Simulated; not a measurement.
# Quasiparticle gap of MgI2/MgI2 (1T bilayer)

Aim: the quasiparticle gap of MgI2/MgI2 (1T bilayer), starting from PBE.

Main program and level: unnamed code; PBE, then G0W0 on it, plane waves, PAW.

### Step 1. Set-up

The cell holds 6 atoms: 2 Mg and 4 I. Its edges and angles: a = 4.210 Å, b = 4.210 Å, c = 47.000 Å, α = 90.0°, β = 90.0°, γ = 120.0°. Regions: layer 1 (MgI2), 3 atoms (1 Mg and 2 I); layer 2 (MgI2), 3 atoms (1 Mg and 2 I). Vacuum lies along c.

Structure file:

```cif
data_structure
_symmetry_space_group_name_H-M 'P 1'
_symmetry_Int_Tables_number 1
_cell_length_a 4.2100
_cell_length_b 4.2100
_cell_length_c 47.0000
_cell_angle_alpha 90.000
_cell_angle_beta 90.000
_cell_angle_gamma 120.000
_cell_volume 721.43
loop_
_atom_site_label
_atom_site_type_symbol
_atom_site_fract_x
_atom_site_fract_y
_atom_site_fract_z
_atom_site_occupancy
Mg1 Mg 0.00000 0.00000 0.43043 1
I2 I 0.33333 0.66667 0.46596 1
I3 I 0.66667 0.33333 0.39489 1
Mg4 Mg 0.66667 0.33333 0.56957 1
I5 I 0.33333 0.66667 0.60511 1
I6 I 0.00000 0.00000 0.53404 1
```

The start is a generated structure, not a measured one. At the settings of the band run the largest force is still 0.10 eV/Å. Spin-orbit coupling is left out unless a step names it. The default PAW set here is soft_2. Its files were made with PBE. The Coulomb interaction is cut off across the vacuum.

### Step 2. Relaxing the structure

Gaps follow bond lengths, so the structure is brought to rest first.

This step: DFT, PBE-D3(BJ), plane waves, PAW.

The input, input.yaml:

```yaml
crystal:
  lattice:
    - [4.21, 0.0, 0.0]
    - [-2.105, 3.6459669499, 0.0]
    - [0.0, 0.0, 47.0]
  atoms:
    - { symbol: Mg, position: [0.0, 0.0, 0.4304255319] }
    - { symbol: I, position: [0.3333333333, 0.6666666667, 0.4659574468] }
    - { symbol: I, position: [0.6666666667, 0.3333333333, 0.3948936171] }
    - { symbol: Mg, position: [0.6666666667, 0.3333333333, 0.5695744681] }
    - { symbol: I, position: [0.3333333333, 0.6666666667, 0.6051063829] }
    - { symbol: I, position: [0.0, 0.0, 0.5340425532] }
  periodic: [true, true, false]
kpoints:
  mp_grid: { grid: [6, 6, 1] }
hamiltonian:
  xc: pbe
  dispersion: d3bj
scf:
  occupations: { method: fermi_dirac, width: 0.02 }
relax:
  f_tol: 0.01
  max_steps: 100
  cell: {}
output:
  write_density: true
  write_potential: true
  elf: true
  volumetric_format: npy
```

Run with:

```sh
$ dft run input.yaml --threads 4 --pin off --max-ram 17510MiB --backend cpu --events-out ev --progress --plain --runs-dir out
```

Numbers of over 12 decimals in the logs are rounded to 6 here.

Log:

```text
Engine: dft, aarch64-unknown-linux-gnu
Pseudopotentials: kind: paw
Pseudopotential: Mg, paw, valence charge 10, recommended cutoff 420 eV (normal), Mg.paw
Pseudopotential: I, paw, valence charge 17, recommended cutoff 420 eV (normal), I.paw
Functional definition: PBE
  parameter kappa = 0.804
  parameter beta = 0.066725
  exchange = pbe_x(kappa = kappa, mu = beta*pi^2/3)
  correlation = pbe_c(beta = beta)
Crystal: 6 atoms, lattice volume = 721.427 Å³
Basis set: ecut = 420 eV, 13939 PW (Γ), exchange–correlation on 60×60×640 points (8 copies of the dense FFT grid, shifted against one another)
Bands: 53, of which v1, the nominal top of the filled ones, is band 44 counted from 1 (43 counted from 0)
Symmetry: 6 space group operations
Space group: P3m1 (ITA 156), of the structure as read, at distance tolerance 9.0e-5 Å
k-points: 7 of 36 (time reversal used)
Non-local potential: Mg, projectors of the file, l = 0: 3, l = 1: 2, l = 2: 1
Non-local potential: I, projectors of the file, l = 0: 2, l = 1: 2, l = 2: 2, l = 3: 2
PAW form: soft (Blöchl's): semilocal exchange-correlation on the pseudo side does not see the compensation charge
PAW one-centre angular grid: Mg, 110 points (default); XC on 64 Gauss nodes
PAW one-centre angular grid: I, 590 points (default); XC on 64 Gauss nodes
Initial density: superposition of atomic densities (neutral atoms: chi_scale 0, normalization atom), corrected by the library's trained network
Initial wavefunctions: pseudopotential atomic-orbital guess
Functional: x = pbe(κ = 0.804, μ = 0.219515), c = pbe(β = 0.066725)
SCF iter   1: F=—  HF=-33907.162812 eV  |F-HF|=—  |Δ(HF+E_count)|=         —  Δρ=4.82e-4  dr2=7.00e-3  ethr=1.77e-3  ⟨swp⟩=23.6  Hψ=2577  notcnv=0
preconditioner: auto → Resta (q_TF=auto, 1.921 Å⁻¹)  ε∞=1.6  [insulator: Δε(μ)=3.533 eV  Ē_g=9.864 eV  σ=0.020 eV  W_gap=1.00  n_scr=106 (ndim 8)  ℏωp=7.8 eV  f_vac=0.710  D(μ)=0.00/eV (n_scr^D=0)  ε∞_Penn≈1.6  vacuum switching on, ρ_ref=7.1e-3 e/Å³]
SCF iter   2: F=—  HF=-33907.159196 eV  |F-HF|=—  |Δ(HF+E_count)|=   3.62e-3  Δρ=3.06e-4  dr2=2.04e-3  ethr=7.95e-6  ⟨swp⟩=4.7  Hψ=951  notcnv=0  defer=25
SCF iter   3: F=—  HF=-33907.159108 eV  |F-HF|=—  |Δ(HF+E_count)|=   8.86e-5  Δρ=1.52e-4  dr2=2.73e-4  ethr=2.32e-6  ⟨swp⟩=3.0  Hψ=516  notcnv=0  defer=25
SCF iter   4: F=—  HF=-33907.159323 eV  |F-HF|=—  |Δ(HF+E_count)|=   2.15e-4  Δρ=5.59e-5  dr2=3.64e-5  ethr=3.10e-7  ⟨swp⟩=3.0  Hψ=551  notcnv=0  defer=25
SCF iter   5: F=—  HF=-33907.159177 eV  |F-HF|=—  |Δ(HF+E_count)|=   1.45e-4  Δρ=1.68e-5  dr2=2.18e-6  ethr=4.13e-8  ⟨swp⟩=2.9  Hψ=509  notcnv=0  defer=25
SCF iter   6: F=—  HF=-33907.159181 eV  |F-HF|=—  |Δ(HF+E_count)|=   3.88e-6  Δρ=5.11e-6  dr2=6.25e-7  ethr=2.48e-9  ⟨swp⟩=3.0  Hψ=651  notcnv=0  defer=25
SCF iter   7: F=-33907.159182 eV  HF=-33907.159182 eV  |F-HF|=1.85e-7  |Δ(HF+E_count)|=   2.07e-7  Δρ=2.41e-6  dr2=9.47e-8  ethr=1.14e-10  ⟨swp⟩=12.0  Hψ=3020  notcnv=0
SCF 1 converged in 7 iterations: F = -33907.159182 eV  dr2 = 9.47e-8
  greatest PAW one-centre occupation: 1.000 electrons in one spin orbital (limit 2), on the Mg atom at site 0 (counted from 0), in its partial waves of l = 0
relax step   1: F+E_penalty+E_count = -33907.15918176 eV  Δ(F+E_penalty+E_count) = +0.000e0 eV  max|allowed force component| = 2.252e-1 eV/Å  Δτ_max = 0.0000 Å  P = -1.632 N/m  Ω = 721.427 Å³  fix = [c, alpha, beta]  reactions: c -0.000 N/m  (7 SCF iters, dr2 threshold 1.00e-7 eV, accepted)
[...]
relax step   2: F+E_penalty+E_count = -33907.18720543 eV  Δ(F+E_penalty+E_count) = -2.802e-2 eV  max|allowed force component| = 1.763e-1 eV/Å  Δτ_max = 0.1927 Å  P = -0.591 N/m  Ω = 711.602 Å³  energy of the carried Pulay correction = +2.362e-4 eV  fix = [c, alpha, beta]  reactions: c -0.000 N/m  (7 SCF iters, dr2 threshold 6.00e-7 eV, accepted)
[...]
relax step   3: F+E_penalty+E_count = -33907.19915951 eV  Δ(F+E_penalty+E_count) = -1.195e-2 eV  max|allowed force component| = 7.466e-2 eV/Å  Δτ_max = 0.0304 Å  P = -0.582 N/m  Ω = 706.940 Å³  energy of the carried Pulay correction = +3.494e-4 eV  fix = [c, alpha, beta]  reactions: c -0.000 N/m  (5 SCF iters, dr2 threshold 6.00e-7 eV, accepted)
[...]
relax step   4: F+E_penalty+E_count = -33907.20681008 eV  Δ(F+E_penalty+E_count) = -7.651e-3 eV  max|allowed force component| = 1.665e-2 eV/Å  Δτ_max = 0.0259 Å  P = -0.121 N/m  Ω = 695.589 Å³  energy of the carried Pulay correction = +6.282e-4 eV  fix = [c, alpha, beta]  reactions: c -0.000 N/m  (6 SCF iters, dr2 threshold 3.48e-7 eV, accepted)
[...]
relax step   5: F+E_penalty+E_count = -33907.20711948 eV  Δ(F+E_penalty+E_count) = -3.094e-4 eV  max|allowed force component| = 6.398e-3 eV/Å  Δτ_max = 0.0107 Å  P = +0.023 N/m  Ω = 693.854 Å³  energy of the carried Pulay correction = +6.712e-4 eV  fix = [c, alpha, beta]  reactions: c +0.000 N/m  (6 SCF iters, dr2 threshold 1.73e-8 eV, accepted)
[...]
relax step   6: F+E_penalty+E_count = -33907.20642182 eV  Δ(F+E_penalty+E_count) = +6.977e-4 eV  max|allowed force component| = 6.392e-3 eV/Å  Δτ_max = 0.0000 Å  P = +0.024 N/m  Ω = 693.854 Å³  fix = [c, alpha, beta]  reactions: c +0.000 N/m  stress off target by 2.43e-2 N/m on what of the cell is left free  SCF on the basis re-selected at this cell (its energy is not comparable with the rows above)  (6 SCF iters)
basis re-selected at this cell: Δ(F+E_penalty+E_count) = +6.977e-4 eV, ΔP = +0.001 N/m vs the last step (what re-selecting the basis moved, of the pressure what is left beyond the Pulay correction that the steps carried, after the strain that the cell walked since its last selection, with what the two solves' SCF thresholds leave and, on support functions, any second-order correction that the steps lacked; it is no m [...]
SCF converged after 6 iterations
Free energy (F): -33907.206422 eV
Harris-Foulkes:  -33907.206422 eV  (|F-HF|=4.37e-10)
Internal energy: -33907.206422 eV  (E = F + TS)
E sigma→0 (E₀):  -33907.206422 eV
Fermi energy:    -4.557179 eV
--- Per-component energies (eV) ---
  E_band       = -3232.826623
  E_kinetic    = 908.168513
  E_local      = -363535.827413  (includes V_loc(G=0)·N_el)
  E_nonlocal   = -171.205538
  E_hartree    = 180941.628903
  E_xc         = -570.587611
  E_vxc        = -589.711928  (∫ρ·V_xc dr)
  E_paw        = -19852.594348  (= ΣΔE_a)
  E_vpaw       = -1727.507869  (= ΣTr[D̂ρ^β])
  E_aug_tail   = -0.000062  (compensation charges beyond the density's cutoff)
  E_ewald      = 168374.851925
  E_disp       = -1.640791  (pairwise vdW)
  E_smearing   = -0.000000  (= −TS)
  E_closure    = -0.000000  (closes the sum)
  Σ components = -33907.206422   (vs F -33907.206422, Δ=0.00e0)
--- Forces (eV/Å), atoms counted from 1 ---
  atom   1  Mg    -0.00000000    -0.00000000     0.00008645
  atom   2  I      0.00000000     0.00000000     0.00333489
  atom   3  I      0.00000000    -0.00000000    -0.00630814
  atom   4  Mg    -0.00000000     0.00000000    -0.00034757
  atom   5  I     -0.00000000    -0.00000000     0.00639220
  atom   6  I      0.00000000     0.00000000    -0.00315810
  max |Σ_I F_I| component: 2.66e-7 eV/Å
--- 2D stress c σ (N/m, compression-positive) ---
        0.024344      -0.000000       0.000000
        0.000000       0.024344       0.000000
        0.000000       0.000000       0.000000
  P = ½ c Tr σ = 0.0243 N/m
--- Band table (eV; the first three rows and the last of 7) ---
  k-point 0: bands = [... 40 lower, -6.3807, -6.3807, -6.3267, -6.3267, -2.3711, -1.8831 (-1.8831°), -1.4305 (-1.4305°), -1.3670 (-1.3670°), ... 5 higher]
  k-point 1: bands = [... 40 lower, -6.8931, -6.6037, -6.4894, -6.4055, -1.6281 (-1.6281°), -1.5067 (-1.5067°), -0.8410 (-0.8410°), -0.7258 (-0.7258°), ... 5 higher]
  k-point 2: bands = [... 40 lower, -7.0812, -6.8007, -6.7604, -6.6450, -2.3236, -2.2040, -0.9828, -0.7622, ... 5 higher]
  k-point 6: bands = [... 40 lower, -7.3518, -7.1724, -7.1647, -6.9948, -1.9717, -1.9148, -0.2633, 0.0119, ... 5 higher]
  ° read free of the cell's end (the report's vacuum.weakly_bound_levels)
--- Relaxed structure (5 steps of the walk, 5 accepted, 1 SCFs on fresh bases) ---
  F+E_penalty+E_count = -33907.20642182 eV   max|allowed force component| = 6.392e-3 eV/Å   (the final SCF, on the basis selected at the relaxed cell)
  cell:  # Å, volume = 693.8539 Å³
    - [4.128761, 0.0, 0]
    - [-2.064381, 3.575612, 0]
    - [0, 0, 47.0]
  atoms:
    - { symbol: Mg, position: [-4.648018537903446e-18, 0, 0.427178] }
    - { symbol: I, position: [0.333333, 0.666667, 0.462856] }
    - { symbol: I, position: [0.666667, 0.333333, 0.391435] }
    - { symbol: Mg, position: [0.666667, 0.333333, 0.572818] }
    - { symbol: I, position: [0.333333, 0.666667, 0.608565] }
    - { symbol: I, position: [4.443557992132829e-18, 0, 0.537147] }
```

Wall time 40 s (4 threads of Arm Neoverse V1, shared host); peak memory 1.2 GiB.

Relaxation path:

```csv
step,energy less that of the first step (eV),largest force component (eV/Å),volume (Å³)
1,0.0000,0.2252,721.43
2,-0.0280,0.1763,711.60
3,-0.0400,0.0747,706.94
4,-0.0476,0.0166,695.59
5,-0.0479,0.0064,693.85
6*,-0.0472,0.0064,693.85
```

Relaxation steps marked * repeat the geometry before them on a plane-wave basis chosen anew for their cell, so energy and pressure can jump there.

The run keeps the 6 symmetry operations that it works with, so distortions that break them were not tested.

```csv
cell as run,before,after,change
a (Å),4.210,4.129,-1.9 %
b (Å),4.210,4.129,-1.9 %
```

The atoms that moved most (Å, along periodic axes as changes of fractional coordinates times the final cell, across vacuum about the mean position):

```csv
atom,dx,dy,dz,length
I5,0.000,0.000,0.163,0.163
I3,0.000,0.000,-0.163,0.163
Mg1,0.000,0.000,-0.153,0.153
Mg4,0.000,0.000,0.152,0.152
I6,0.000,0.000,0.146,0.146
I2,0.000,0.000,-0.146,0.146
```

The relaxed structure:

```xyz
6
Lattice="4.1288 0.0000 0.0000 -2.0644 3.5756 0.0000 0.0000 0.0000 47.0000" Properties=species:S:1:pos:R:3
Mg    0.0000    0.0000   20.0774
I     0.0000    2.3837   21.7542
I     2.0644    1.1919   18.3975
Mg    2.0644    1.1919   26.9225
I     0.0000    2.3837   28.6026
I     0.0000    0.0000   25.2459
```

### Step 3. Bands along the symmetry lines

The cheap functional maps the bands first; the places of the edges decide which points the dearer methods must see.

This step: DFT, PBE, plane waves, PAW.

The cell differs from the one that the last finished run ended in (c 47.000 → 43.600 Å).

The input, input.yaml:

```yaml
crystal:
  lattice:
    - [4.1287612914, 0.0, 0.0]
    - [-2.0643806457, 3.5756121646, 0.0]
    - [0.0, 0.0, 43.6]
  atoms:
    - { symbol: Mg, position: [0.0, 0.0, 0.4214988166] }
    - { symbol: I, position: [0.3333333333, 0.6666666667, 0.4599594424] }
    - { symbol: I, position: [0.6666666667, 0.3333333333, 0.382969113] }
    - { symbol: Mg, position: [0.6666666667, 0.3333333333, 0.5784963122] }
    - { symbol: I, position: [0.3333333333, 0.6666666667, 0.617030887] }
    - { symbol: I, position: [0.0, 0.0, 0.5400439297] }
  periodic: [true, true, false]
kpoints:
  mp_grid: { grid: [6, 6, 1] }
  band_path:
    path:
      - [0, 0, 0]
      - [0.5, 0, 0]
      - [0.3333333333333, 0.3333333333333, 0]
      - [0, 0, 0]
    npoints: 10
hamiltonian:
  xc: pbe
scf:
  occupations: { method: fermi_dirac, width: 0.02 }
  n_extra_bands: 6
output:
  eigenvalues: true
  forces: true
  stress: true
  write_density: true
  write_potential: true
  elf: true
  volumetric_format: npy
```

Log:

```text
[...]
Crystal: 6 atoms, lattice volume = 643.660 Å³
Basis set: ecut = 420 eV, 12409 PW (Γ), exchange–correlation on 60×60×600 points (8 copies of the dense FFT grid, shifted against one another)
Bands: 50, of which v1, the nominal top of the filled ones, is band 44 counted from 1 (43 counted from 0)
Symmetry: 6 space group operations
[...]
k-points: 7 of 36 (time reversal used)
[...]
SCF iter   1: F=—  HF=-33905.568714 eV  |F-HF|=—  |Δ(HF+E_count)|=         —  Δρ=5.10e-4  dr2=5.07e-3  ethr=1.77e-3  ⟨swp⟩=23.7  Hψ=2429  notcnv=0
[...]
SCF iter   7: F=-33905.565626 eV  HF=-33905.565626 eV  |F-HF|=1.52e-7  |Δ(HF+E_count)|=   1.92e-7  Δρ=1.85e-6  dr2=6.15e-8  ethr=1.14e-10  ⟨swp⟩=27.0  Hψ=3378  notcnv=0
SCF 1 converged in 7 iterations: F = -33905.565626 eV  dr2 = 6.15e-8
[...]
NSCF: frozen V_eff on 31 k-points
WARN: The input density's exchange-correlation potential varies sharply where the density is thin. Do not read a vacuum level from v_tot or v_xc, or from such a field of the output density. On a cell that repeats whose density bears no net charge and no dipole along the vacuum's axis use v_es (v_loc + v_h of the components); under efield.dipole_correction with no amplitude use v_es + v_field, which holds any external [...]
SCF converged after 7 iterations
Free energy (F): -33905.565626 eV
[...]
Internal energy: -33905.565626 eV  (E = F + TS)
E sigma→0 (E₀):  -33905.565626 eV
Fermi energy:    -4.556999 eV
[...]
--- Forces (eV/Å), atoms counted from 1 ---
  atom   1  Mg     0.00000000     0.00000000    -0.02658483
  atom   2  I      0.00000000     0.00000000    -0.00648231
  atom   3  I      0.00000000     0.00000000    -0.10239486
  atom   4  Mg    -0.00000000     0.00000000     0.02614076
  atom   5  I      0.00000000     0.00000000     0.10266124
  atom   6  I      0.00000000     0.00000000     0.00669009
  max |Σ_I F_I| component: 3.01e-5 eV/Å
--- 2D stress c σ (N/m, compression-positive) ---
        1.945638       0.000000       0.000000
        0.000000       1.945638       0.000000
        0.000000       0.000000       0.000000
  P = ½ c Tr σ = 1.9456 N/m
--- Band table (eV; the first three rows and the last of 7) ---
  k-point 0: bands = [... 40 lower, -6.3805, -6.3805, -6.3266, -6.3266, -2.3709, -1.8828 (-1.8828°), -1.4303 (-1.4303°), -1.3668 (-1.3668°), ... 2 higher]
  k-point 1: bands = [... 40 lower, -6.8930, -6.6036, -6.4892, -6.4054, -1.6279 (-1.6279°), -1.5064 (-1.5064°), -0.8404 (-0.8405°), -0.7249 (-0.7250°), ... 2 higher]
  k-point 2: bands = [... 40 lower, -7.0811, -6.8005, -6.7602, -6.6448, -2.3234, -2.2038, -0.9826, -0.7620, ... 2 higher]
  k-point 6: bands = [... 40 lower, -7.3516, -7.1721, -7.1646, -6.9946, -1.9716, -1.9145, -0.2631, 0.0122, ... 2 higher]
  ° read free of the cell's end (the report's vacuum.weakly_bound_levels)
```

The job ended after 21 s (4 threads; peak memory 1.4 GiB; 80 s of CPU time).

Reading the cycles: dr2 is the Hartree energy of the density residual (eV), the measure of convergence; HF is the Harris–Foulkes estimate of the energy, which meets the free energy F at convergence.

Numbers from this step:

```
filled bands                    : 44
gap                             : 3.545 eV
valence top at                  : Γ
conduction bottom at            : M
least direct gap                : 3.956 eV
cell height                     : 43.6 Å
thickness between outer atoms   : 10.21 Å
ionisation potential (top face) : 6.329 eV
electron affinity (top face)    : 2.784 eV
```

The gap is indirect, with the least direct gap 0.41 eV higher.

The electronic bands at the labelled points (eV, zero at the top of the highest nominally filled band):

```csv
point,band 41,band 42,band 43,band 44,band 45,band 46,band 47,band 48
Γ,-0.05,-0.05,0.00,0.00,3.96,4.44,4.90,4.96
halfway,-0.75,-0.35,-0.30,-0.19,4.46,4.57,5.45,5.66
M,-0.87,-0.66,-0.57,-0.44,3.54,3.69,5.27,5.36
halfway,-1.00,-0.87,-0.72,-0.60,4.10,4.24,5.96,6.05
K,-1.03,-0.85,-0.84,-0.67,4.35,4.41,6.06,6.34
halfway,-0.81,-0.74,-0.52,-0.29,4.74,4.87,5.95,5.96
Γ,-0.05,-0.05,0.00,0.00,3.96,4.44,4.90,4.96
```

Electrostatic potential energy in the ca plane at fractional y = 0.000, with atoms of Mg and I within 0.2 Å of it. With pseudopotentials it is smooth inside the atoms' cores, unlike the true potential.

Ten even steps from '0' (-25 eV) to '9' (0 eV), each cell a mean:
```
99999999999999999999874000057899999731894168
99999999999999999999986311368999999851110378
99999999999999999999887656678899999986335788
99999999999999999988788888888788999998888888
99999999999999999987678888887678999999998877
99999999999999999986678899887678999999998877
99999999999999999987778888887778999999888887
99999999999999999998888777788889999987667888
99999999999999999999887533578899999973112588
99999999999999999999875100158999999840561268
99999999999999999999874000047899999722995158
```
Columns run along c (16.0 Å, from fractional 0.22 to 0.59 of the cell; values clipped at the 3rd and 97th percentile), rows up along a (4.1 Å). Atoms in or near the plane, at fractional coordinates: Mg at (0.42, 0.00), I at (0.54, 0.00).

Valence density in the ca plane at fractional y = 0.000, with atoms of Mg and I within 0.2 Å of it. It is the smooth field of the valence electrons, not physical close to the nuclei.

Ten steps, logarithmic in the rise over the least value, from '0' (0 e/Å³) to '9' (21 e/Å³), each cell a mean:
```
00000000000000000000001588500000000135887321
00000000000000000000000143100000000123554210
00000000000000000000111000011100000012232110
00000000000000000011111000011111000001111100
00000000000000000011211000111211000000000000
00000000000000000011211000112211000000000000
00000000000000000011111000011111000000011000
00000000000000000001111000011110000011222110
00000000000000000000000111100000000012343210
00000000000000000000000376300000000124775321
00000000000000000000001699610000000136997421
```
Columns run along c (16.0 Å, from fractional 0.22 to 0.59 of the cell), rows up along a (4.1 Å). Atoms in or near the plane, at fractional coordinates: Mg at (0.42, 0.00), I at (0.54, 0.00).

[end of part 1 of 2]

[Paths, hosts, dates, memory and timing lines, banners, echoed tables and standing remarks are left out of the program output.]

[Logs are printed without paths, hosts, clocks, repeated set-up lines and the standing remarks that a program may print on its own settings, such as how far it seeks lower states.]

[Runs of the session that timed out or met a known fault of the program may be left out.]

[Cells called generated may have been cut or substituted from an entry of the Crystallography Open Database or the Materials Project.]

[Hosts, paths, dates, database ids (printed as entryN), source tags and the programs' standing remarks are cut or masked in the printed files.]
